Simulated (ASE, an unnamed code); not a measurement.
## Supercells of C(111) slab, H on the bottom face (112 atoms): plane waves and support functions

How do plane waves and support functions scale when C(111) slab, H on the bottom face (112 atoms) is repeated?

Method: Kohn-Sham DFT, revPBE+D4, PAW (set soft_2), plane waves, in the unnamed code.

## 1. The structure

The cell holds 112 atoms: 96 C and 16 H. Cell: a = 10.089 Å, b = 10.089 Å, c = 15.724 Å, α = 90.0°, β = 90.0°, γ = 120.0°. It derives from C (diamond-structure). Diamond-structure C (a = 3.567 Å), (111) slab of 6 atomic planes, 4 x 4 surface cells, H on the broken bonds of the bottom face, 10 Å of vacuum; displaced by a Gaussian of 0.02 Å. Regions: slab, 96 atoms (96 C); hydrogen, 16 atoms (16 H). Vacuum lies along c.

Before any run, some limits are plain. Beside vacuum, support functions can miss their usual error bounds without a warning. The main run has no spin polarisation, so any moments at edges, vacancies or dangling bonds can't form in it.

## 2. Plane waves, typed cell on a dense mesh

The typed cell on a k-mesh is the yardstick: it samples like Γ on the cell repeated as often as the mesh has points along each axis. Its own convergence isn't tested.

The input, input.yaml:

```yaml
crystal:
  lattice:
    - [10.089, 0.0, 0.0]
    - [-5.0445, 8.73733, 0.0]
    - [0.0, 0.0, 15.72367]
  atoms:
    - { symbol: C, position: [0.33637, 0.91712, 0.42023] }
    - { symbol: C, position: [0.25108, 0.00238, 0.38452] }
    - { symbol: C, position: [0.1632, 0.83218, 0.55277] }
    - { symbol: C, position: [0.3326, 0.91378, 0.51849] }
    - { symbol: C, position: [0.25485, 0.00569, 0.68201] }
    - { symbol: C, position: [0.16814, 0.831, 0.64719] }
    - { symbol: C, position: [0.33152, 0.66537, 0.4222] }
    - { symbol: C, position: [0.25454, 0.75746, 0.3886] }
    - { symbol: C, position: [0.1687, 0.58523, 0.55173] }
    - { symbol: C, position: [0.33524, 0.66806, 0.51949] }
    - { symbol: C, position: [0.24894, 0.74939, 0.68149] }
    - { symbol: C, position: [0.16196, 0.58283, 0.6465] }
    - { symbol: C, position: [0.58761, 0.9198, 0.41694] }
    - { symbol: C, position: [0.50247, 0.00142, 0.38878] }
    - { symbol: C, position: [0.41573, 0.83213, 0.55087] }
    - { symbol: C, position: [0.58232, 0.9181, 0.51722] }
    - { symbol: C, position: [0.49885, 0.99517, 0.68351] }
    - { symbol: C, position: [0.41968, 0.83567, 0.64888] }
    - { symbol: C, position: [0.33276, 0.41597, 0.42207] }
    - { symbol: C, position: [0.24965, 0.50196, 0.38665] }
    - { symbol: C, position: [0.16685, 0.33325, 0.55067] }
    - { symbol: C, position: [0.33562, 0.41499, 0.51689] }
    - { symbol: C, position: [0.25435, 0.50235, 0.68272] }
    - { symbol: C, position: [0.17013, 0.33284, 0.64887] }
    - { symbol: C, position: [0.58196, 0.66148, 0.41918] }
    - { symbol: C, position: [0.49891, 0.75044, 0.38633] }
    - { symbol: C, position: [0.41743, 0.58226, 0.55201] }
    - { symbol: C, position: [0.58259, 0.66617, 0.51916] }
    - { symbol: C, position: [0.49892, 0.74831, 0.67938] }
    - { symbol: C, position: [0.41682, 0.58361, 0.64977] }
    - { symbol: C, position: [0.82894, 0.91546, 0.42074] }
    - { symbol: C, position: [0.75084, 0.00252, 0.38617] }
    - { symbol: C, position: [0.66878, 0.83236, 0.55224] }
    - { symbol: C, position: [0.83445, 0.92054, 0.51792] }
    - { symbol: C, position: [0.75473, 0.00282, 0.6797] }
    - { symbol: C, position: [0.66317, 0.8341, 0.64986] }
    - { symbol: C, position: [0.33777, 0.1688, 0.42046] }
    - { symbol: C, position: [0.25088, 0.24867, 0.39054] }
    - { symbol: C, position: [0.16348, 0.08278, 0.55301] }
    - { symbol: C, position: [0.33189, 0.1669, 0.51749] }
    - { symbol: C, position: [0.2517, 0.25218, 0.68052] }
    - { symbol: C, position: [0.16936, 0.08379, 0.65115] }
    - { symbol: C, position: [0.58407, 0.41506, 0.41865] }
    - { symbol: C, position: [0.50397, 0.50213, 0.38815] }
    - { symbol: C, position: [0.41902, 0.33284, 0.55298] }
    - { symbol: C, position: [0.58597, 0.42044, 0.51977] }
    - { symbol: C, position: [0.49495, 0.49907, 0.68105] }
    - { symbol: C, position: [0.41368, 0.33029, 0.64798] }
    - { symbol: C, position: [0.83333, 0.66784, 0.42059] }
    - { symbol: C, position: [0.75117, 0.74992, 0.38904] }
    - { symbol: C, position: [0.66776, 0.58342, 0.55092] }
    - { symbol: C, position: [0.83387, 0.6636, 0.51771] }
    - { symbol: C, position: [0.75122, 0.74821, 0.68203] }
    - { symbol: C, position: [0.66716, 0.5828, 0.64808] }
    - { symbol: C, position: [0.07915, 0.91485, 0.4212] }
    - { symbol: C, position: [0.99639, 0.99811, 0.38468] }
    - { symbol: C, position: [0.9173, 0.83553, 0.55108] }
    - { symbol: C, position: [0.08264, 0.91707, 0.51884] }
    - { symbol: C, position: [0.0013, 0.99623, 0.6821] }
    - { symbol: C, position: [0.91682, 0.83058, 0.64819] }
    - { symbol: C, position: [0.58679, 0.1705, 0.41861] }
    - { symbol: C, position: [0.50298, 0.25263, 0.38625] }
    - { symbol: C, position: [0.42101, 0.08586, 0.55095] }
    - { symbol: C, position: [0.58341, 0.168, 0.52027] }
    - { symbol: C, position: [0.49914, 0.25263, 0.68273] }
    - { symbol: C, position: [0.41279, 0.08076, 0.64934] }
    - { symbol: C, position: [0.83542, 0.41731, 0.4191] }
    - { symbol: C, position: [0.75076, 0.50218, 0.38749] }
    - { symbol: C, position: [0.66333, 0.32746, 0.55013] }
    - { symbol: C, position: [0.82894, 0.41425, 0.52008] }
    - { symbol: C, position: [0.75364, 0.50443, 0.6811] }
    - { symbol: C, position: [0.66529, 0.33332, 0.64967] }
    - { symbol: C, position: [0.08262, 0.66593, 0.41783] }
    - { symbol: C, position: [0.99952, 0.75221, 0.38839] }
    - { symbol: C, position: [0.9167, 0.58539, 0.55224] }
    - { symbol: C, position: [0.08116, 0.6647, 0.51774] }
    - { symbol: C, position: [0.99639, 0.74903, 0.68135] }
    - { symbol: C, position: [0.91521, 0.58471, 0.65009] }
    [... 28 atom lines left out ...]
    - { symbol: H, position: [0.50176, 0.24855, 0.3167] }
    - { symbol: H, position: [0.75065, 0.49837, 0.3168] }
    - { symbol: H, position: [0.00337, 0.75336, 0.31687] }
    - { symbol: H, position: [0.74897, 0.25282, 0.31993] }
    - { symbol: H, position: [0.99836, 0.49866, 0.32025] }
    - { symbol: H, position: [0.00112, 0.25273, 0.31917] }
kpoints:
  mp_grid: { grid: [4, 4, 1] }
hamiltonian:
  xc: revpbe
  dispersion: d4
scf:
  occupations: { method: fermi_dirac, width: 0.025 }
output:
  forces: true
  populations: intrinsic
  dos:
    method: { smearing: { sigma: 0.1 } }
    de: 0.1
    projected:
      site_lists:
        C: [C]
        H: [H]
        hydrogen: [96, 97, 98, 99, 100, 101, 102, 103, 104, 105, 106, 107, 108, 109, 110, 111]
  eigenvalues: true
```

Command:

```
dft run input.yaml --threads 5 --pin off --max-ram 81920MiB --backend cuda --events-out ev --progress --plain --runs-dir out
```

Numbers of over 12 decimals in the logs are rounded to 6 here.

The program printed:

```text
Engine: dft, x86_64-unknown-linux-gnu
Pseudopotentials: kind: paw
Pseudopotential: C, paw, valence charge 4, recommended cutoff 420 eV (normal), C.paw
Pseudopotential: H, paw, valence charge 1, recommended cutoff 420 eV (normal), H.paw
[... 5 lines on functional and potentials left out ...]
device memory: the entry about to start is reckoned to put 23.2 GiB on a device that reports 78.6 GiB free
GPU FFT provider: cuFFT
GPU libraries: cuBLAS 13.8.2, cuFFT 12.4.0, cuSOLVER 12.3.4
Crystal: 112 atoms, lattice volume = 1386.056 Å³
Basis set: ecut = 420 eV, 27077 PW (Γ), exchange–correlation on 144×144×216 points (8 copies of the dense FFT grid, shifted against one another)
Bands: 312, of which v1, the nominal top of the filled ones, is band 200 counted from 1 (199 counted from 0)
Symmetry: 1 space group operations
Space group: P1 (ITA 1), of the structure as read, at distance tolerance 1.1e-4 Å
k-points: 10 of 16 (time reversal used)
[... 6 lines on functional and potentials left out ...]
Initial density: superposition of atomic densities (neutral atoms: chi_scale 0, normalization atom), corrected by the library's trained network
Initial wavefunctions: pseudopotential atomic-orbital guess
GPU buffer pool allocated for 559872 grid points (all kernels)
GPU transforms: local potential and band sums: pruned to the plane-wave sphere, on 72×72×108
Functional: x = revpbe(κ = 1.245, μ = 0.219515), c = pbe(β = 0.066725)
SCF iter   1: F=—  HF=-24428.192279 eV  |F-HF|=—  |Δ(HF+E_count)|=         —  Δρ=1.90e-2  dr2=1.75e1  ethr=1.77e-3  ⟨swp⟩=8.3  Hψ=17981  notcnv=0  defer=778
preconditioner: auto → LDOS  [metal: Δε(μ)=0.004 eV  Ē_g=15.681 eV  σ=0.025 eV  W_gap=0.04  n_scr=262 (ndim 8)  ℏωp=19.9 eV  f_vac=0.473  D(μ)=54.77/eV (n_scr^D=438)  β→1.0]
SCF iter   2: F=—  HF=-24426.774582 eV  |F-HF|=—  |Δ(HF+E_count)|=    1.42e0  Δρ=1.24e-2  dr2=7.41e0  ethr=1.77e-3  ⟨swp⟩=3.0  Hψ=3738  notcnv=0  defer=986
SCF iter   3: F=—  HF=-24426.400442 eV  |F-HF|=—  |Δ(HF+E_count)|=   3.74e-1  Δρ=9.61e-3  dr2=3.83e0  ethr=1.77e-3  ⟨swp⟩=2.5  Hψ=3363  notcnv=0  defer=986
SCF iter   4: F=—  HF=-24426.042507 eV  |F-HF|=—  |Δ(HF+E_count)|=   3.58e-1  Δρ=6.42e-3  dr2=1.98e0  ethr=9.59e-4  ⟨swp⟩=2.7  Hψ=4428  notcnv=0  defer=990
SCF iter   5: F=—  HF=-24425.879132 eV  |F-HF|=—  |Δ(HF+E_count)|=   1.63e-1  Δρ=3.46e-3  dr2=5.22e-1  ethr=4.95e-4  ⟨swp⟩=2.8  Hψ=3123  notcnv=0  defer=990
SCF iter   6: F=—  HF=-24425.838769 eV  |F-HF|=—  |Δ(HF+E_count)|=   4.04e-2  Δρ=2.22e-3  dr2=1.89e-1  ethr=1.31e-4  ⟨swp⟩=3.0  Hψ=3699  notcnv=0  defer=993
SCF iter   7: F=—  HF=-24425.821340 eV  |F-HF|=—  |Δ(HF+E_count)|=   1.74e-2  Δρ=1.33e-3  dr2=6.18e-2  ethr=4.73e-5  ⟨swp⟩=2.1  Hψ=3478  notcnv=0  defer=993
SCF iter   8: F=—  HF=-24425.817938 eV  |F-HF|=—  |Δ(HF+E_count)|=   3.40e-3  Δρ=8.17e-4  dr2=1.75e-2  ethr=1.55e-5  ⟨swp⟩=2.1  Hψ=3437  notcnv=0  defer=993
SCF iter   9: F=—  HF=-24425.816359 eV  |F-HF|=—  |Δ(HF+E_count)|=   1.58e-3  Δρ=5.33e-4  dr2=6.61e-3  ethr=4.37e-6  ⟨swp⟩=2.5  Hψ=3624  notcnv=0  defer=993
SCF iter  10: F=—  HF=-24425.815976 eV  |F-HF|=—  |Δ(HF+E_count)|=   3.83e-4  Δρ=3.46e-4  dr2=2.54e-3  ethr=1.65e-6  ⟨swp⟩=2.4  Hψ=3983  notcnv=0  defer=993
SCF iter  11: F=—  HF=-24425.819512 eV  |F-HF|=—  |Δ(HF+E_count)|=   3.54e-3  Δρ=2.21e-4  dr2=1.09e-3  ethr=6.36e-7  ⟨swp⟩=2.5  Hψ=3767  notcnv=0  defer=993
SCF iter  12: F=—  HF=-24425.818510 eV  |F-HF|=—  |Δ(HF+E_count)|=   1.00e-3  Δρ=1.54e-4  dr2=5.52e-4  ethr=2.72e-7  ⟨swp⟩=2.0  Hψ=3241  notcnv=0  defer=993
SCF iter  13: F=—  HF=-24425.819565 eV  |F-HF|=—  |Δ(HF+E_count)|=   1.06e-3  Δρ=9.25e-5  dr2=2.15e-4  ethr=1.38e-7  ⟨swp⟩=2.9  Hψ=3807  notcnv=0  defer=993
SCF iter  14: F=—  HF=-24425.819590 eV  |F-HF|=—  |Δ(HF+E_count)|=   2.51e-5  Δρ=4.97e-5  dr2=5.87e-5  ethr=5.38e-8  ⟨swp⟩=2.0  Hψ=2257  notcnv=0  defer=993
SCF iter  15: F=—  HF=-24425.820248 eV  |F-HF|=—  |Δ(HF+E_count)|=   6.58e-4  Δρ=2.55e-5  dr2=1.51e-5  ethr=1.47e-8  ⟨swp⟩=2.5  Hψ=4308  notcnv=0  defer=993
SCF iter  16: F=—  HF=-24425.820249 eV  |F-HF|=—  |Δ(HF+E_count)|=   5.91e-7  Δρ=1.71e-5  dr2=6.73e-6  ethr=3.78e-9  ⟨swp⟩=2.5  Hψ=3959  notcnv=0  defer=993
SCF iter  17: F=—  HF=-24425.820249 eV  |F-HF|=—  |Δ(HF+E_count)|=   3.82e-8  Δρ=9.09e-6  dr2=2.04e-6  ethr=1.68e-9  ⟨swp⟩=2.8  Hψ=3894  notcnv=0  defer=993
SCF iter  18: F=—  HF=-24425.820249 eV  |F-HF|=—  |Δ(HF+E_count)|=   2.24e-7  Δρ=5.40e-6  dr2=7.42e-7  ethr=5.10e-10  ⟨swp⟩=2.2  Hψ=3423  notcnv=0  defer=993
SCF iter  19: F=—  HF=-24425.820248 eV  |F-HF|=—  |Δ(HF+E_count)|=   4.26e-7  Δρ=3.19e-6  dr2=2.64e-7  ethr=1.86e-10  ⟨swp⟩=3.0  Hψ=3593  notcnv=0  defer=993
SCF iter  20: F=-24425.820248 eV  HF=-24425.820248 eV  |F-HF|=3.51e-8  |Δ(HF+E_count)|=   6.16e-8  Δρ=1.96e-6  dr2=9.22e-8  ethr=2.50e-11  ⟨swp⟩=30.8  Hψ=28767  notcnv=0
SCF 1 converged in 20 iterations: F = -24425.820248 eV  dr2 = 9.22e-8
  greatest PAW one-centre occupation: 0.669 electrons in one spin orbital (limit 2), on the C atom at site 28 (counted from 0), in its partial waves of l = 0
SCF converged after 20 iterations
Free energy (F): -24425.820248 eV
Harris-Foulkes:  -24425.820248 eV  (|F-HF|=3.51e-8)
Internal energy: -24425.599529 eV  (E = F + TS)
E sigma→0 (E₀):  -24425.709889 eV
Entropy (-TS):   -0.220719 eV (-1.971 meV/atom)
Fermi energy:    3.352966 eV
--- Per-component energies (eV) ---
  E_band       = -2321.598980
  E_kinetic    = 8981.869140
  E_local      = -159105.399123  (includes V_loc(G=0)·N_el)
  E_nonlocal   = 2552.815527
  E_hartree    = 75903.526335
  E_xc         = -4796.127577
  E_vxc        = -5949.898261  (∫ρ·V_xc dr)
  E_paw        = -9604.160035  (= ΣΔE_a)
  E_vpaw       = -607.980388  (= ΣTr[D̂ρ^β])
  E_aug_tail   = -0.021693  (compensation charges beyond the density's cutoff)
  E_ewald      = 61684.825546
  E_disp       = -41.807569  (pairwise vdW)
  E_core_change = -1.120079  (= ΣΔE_core)
  E_smearing   = -0.220719  (= −TS)
  E_closure    = 0.000000  (closes the sum)
  Σ components = -24425.820248   (vs F -24425.820248, Δ=0.00e0)
--- Forces (eV/Å), atoms counted from 1 ---
  atom   1  C     -1.11552021     1.04969032    -0.55729826
  atom   2  C      0.22317330    -0.49481407     4.20512079
  atom   3  C      0.93882199     0.13271903    -2.52739007
  atom   4  C     -0.44026983     1.10800908     0.41883111
  atom   5  C     -0.37626901    -1.87592419    -3.83499872
  atom   6  C     -1.13431356     0.78068781     6.12231048
  atom   7  C      0.45417756     1.31818470    -1.91832310
  atom   8  C     -0.19244713    -2.88215660     0.28005403
  atom   9  C     -0.69713000    -0.68660619    -1.79777492
  atom  10  C     -0.20361724    -0.81432815     0.06086510
  atom  11  C      0.11973171     0.13153853    -4.14750717
  atom  12  C      1.60249533    -0.16246084     5.14611003
  atom  13  C     -1.04920303    -0.84199428     0.93319621
  atom  14  C     -0.22707755     0.42259964    -0.10103966
[...]
atom 111  H     -0.07310741     0.03191400    -1.90362446
  atom 112  H      0.13590495    -0.21351198    -2.50600856
  max |Σ_I F_I| component: 2.86e-4 eV/Å
--- Band table (eV; the first three rows and the last of 10) ---
  k-point 0: bands = ["-18.3007", "-16.8635", "-16.8497", "-16.8098", [... 296 levels ...], "11.7963", "11.8243", "11.8713", "11.8878", "12.1998", "12.2762", "12.3278", "12.3623", "12.3905", "12.3956", "12.4800", "12.5122"]
[...]
--- intrinsic populations: 112 sites ---
  site symbol       q [e]
     0      C      3.9772
     1      C      4.1766
     2      C      3.9732
[...]
111      H      0.8231
  spilling = 0.000000 (of n_electrons = 400.000000)
```

Wall time 7.4 s (1 × NVIDIA H100 80GB HBM3 with 5 threads of AMD EPYC 7R13 (Zen 3), shared host); peak memory 2 GiB.

That memory is the host's; the program planned up to 23.2 GiB on the GPU.

The run gave:

```
free energy                             : -24425.8202 eV
free energy per atom                    : -218.0877 eV/atom
SCF cycles                              : 20
r.m.s. force component                  : 1.665 eV/Å
longest force                           : 6.275 eV/Å
Fermi energy                            : 3.353 eV
levels partly filled by over 2 per cent : 106
```

The r.m.s. force component of 1.7 eV/Å sets the scale for the differences below.

## 3. Plane waves, 112 atoms

The typed cell is solved at Γ alone, the coarsest sampling of the series.

input.yaml, the sections that differ from step 2:

```yaml
kpoints:
  mp_grid: { grid: [1, 1, 1] }
output:
  forces: true
# crystal, hamiltonian, scf: as in step 2
```

Wall time 2.9 s (1 × NVIDIA H100 80GB HBM3 with 5 threads); peak memory 1.2 GiB.

That memory is the host's; the program planned up to 3.6 GiB on the GPU.

It converged in 22 SCF cycles; the log is left out.

The energy lies 33.4 meV/atom above the dense-mesh reference.

## 4. Support functions, 112 atoms

The typed cell is solved at Γ alone, now in support functions.

This step: Kohn-Sham DFT, revPBE+D4, PAW (set soft_2), localised support functions (medium) (unnamed code).

Changes to input.yaml since step 3:

```diff
@@ -14,2 +14,5 @@
   occupations: { method: fermi_dirac, width: 0.025 }
+  eigensolver: { kind: { support_functions: { accuracy: medium } } }
+  mixing: { beta: 0.4 }
+  max_iter: 150
 output:
```

Elapsed: 4.8 s, on 1 × NVIDIA H100 80GB HBM3 with 5 threads; peak memory 1.1 GiB.

That memory is the host's; the program planned up to 3 GiB on the GPU.

The program notes that the band table was not solved further than the SCF left it and it switched symmetry off.

It converged in 26 SCF cycles; the log is left out.

The energy lies 29.8 meV/atom above the dense-mesh reference, and 3.6 meV/atom below plane waves of the same size, an offset between the two bases that leaves the sampling error alike.

## 5. Plane waves, 448 atoms

The cell is repeated and solved at Γ in plane waves, whose cost grows towards the cube of the size.

This step: Kohn-Sham DFT, revPBE+D4, PAW (set soft_2), plane waves (unnamed code).

input.yaml, the sections that differ from step 4:

```yaml
crystal:
  lattice:
    - [10.089, 0.0, 0.0]
    - [-5.0445, 8.73733, 0.0]
    - [0.0, 0.0, 15.72367]
  atoms:
    [... the 112 atom lines of step 2 ...]
  supercell: [2, 2, 1]
scf:
  occupations: { method: fermi_dirac, width: 0.025 }
# kpoints, hamiltonian, output: as in step 4
```

The program printed:

```text
[...]
GPU FFT provider: cuFFT
GPU libraries: cuBLAS 13.8.2, cuFFT 12.4.0, cuSOLVER 12.3.4
Crystal: 448 atoms, lattice volume = 5544.224 Å³
Basis set: ecut = 420 eV, 108383 PW (Γ), exchange–correlation on 270×270×216 points (8 copies of the dense FFT grid, shifted against one another)
Bands: 1248, of which v1, the nominal top of the filled ones, is band 800 counted from 1 (799 counted from 0)
Symmetry: 4 space group operations
[...]
k-points: 1
[...]
GPU buffer pool allocated for 1968300 grid points (all kernels)
[...]
SCF iter   1: F=—  HF=-97712.868289 eV  |F-HF|=—  |Δ(HF+E_count)|=         —  Δρ=1.98e-2  dr2=7.97e1  ethr=1.77e-3  ⟨swp⟩=8.0  Hψ=7120  notcnv=0  defer=358
[...]
SCF iter  20: F=—  HF=-97703.154313 eV  |F-HF|=—  |Δ(HF+E_count)|=   7.64e-7  Δρ=1.46e-6  dr2=2.01e-7  ethr=3.23e-11  ⟨swp⟩=4.0  Hψ=1390  notcnv=0  defer=409
SCF iter  21: F=-97703.154313 eV  HF=-97703.154313 eV  |F-HF|=2.82e-8  |Δ(HF+E_count)|=   2.19e-7  Δρ=9.28e-7  dr2=7.79e-8  ethr=6.25e-12  ⟨swp⟩=5.0  Hψ=3040  notcnv=0
SCF 1 converged in 21 iterations: F = -97703.154313 eV  dr2 = 7.79e-8
[...]
SCF converged after 21 iterations
Free energy (F): -97703.154313 eV
[...]
Internal energy: -97702.278164 eV  (E = F + TS)
E sigma→0 (E₀):  -97702.716239 eV
Entropy (-TS):   -0.876149 eV (-1.956 meV/atom)
Fermi energy:    3.339001 eV
[...]
Σ components = -97703.154313   (vs F -97703.154313, Δ=0.00e0)
--- Forces (eV/Å), atoms counted from 1 ---
  atom   1  C     -1.11557773     1.04969142    -0.56062108
  atom   2  C      0.22410667    -0.49582870     4.20756957
  atom   3  C      0.93810159     0.12453485    -2.52093748
  atom   4  C     -0.44284072     1.10844125     0.40454140
  atom   5  C     -0.38354360    -1.90289259    -3.82310152
  atom   6  C     -1.13714270     0.78174380     6.10813790
  [... forces on the other 442 atoms ...]
  max |Σ_I F_I| component: 3.05e-5 eV/Å
```

Wall time 11 s (1 × NVIDIA H100 80GB HBM3 with 5 threads); peak memory 1.7 GiB.

That memory is the host's; the program planned up to 17.8 GiB on the GPU.

The program repeats the typed cell 2×2×1 times, 448 atoms in all; totals in the log are those of the whole repeated cell, and force differences are taken after averaging over the copies of each atom.

The energy lies 0.283 meV/atom above the dense-mesh reference.

(Part 1 of 2 ends here.)

[Logs are printed without paths, hosts, clocks, repeated set-up lines and the standing remarks that a program may print on its own settings, such as how far it seeks lower states.]

[Hosts, paths, dates, database ids (printed as entryN), source tags and the programs' standing remarks are cut or masked in the printed files.]
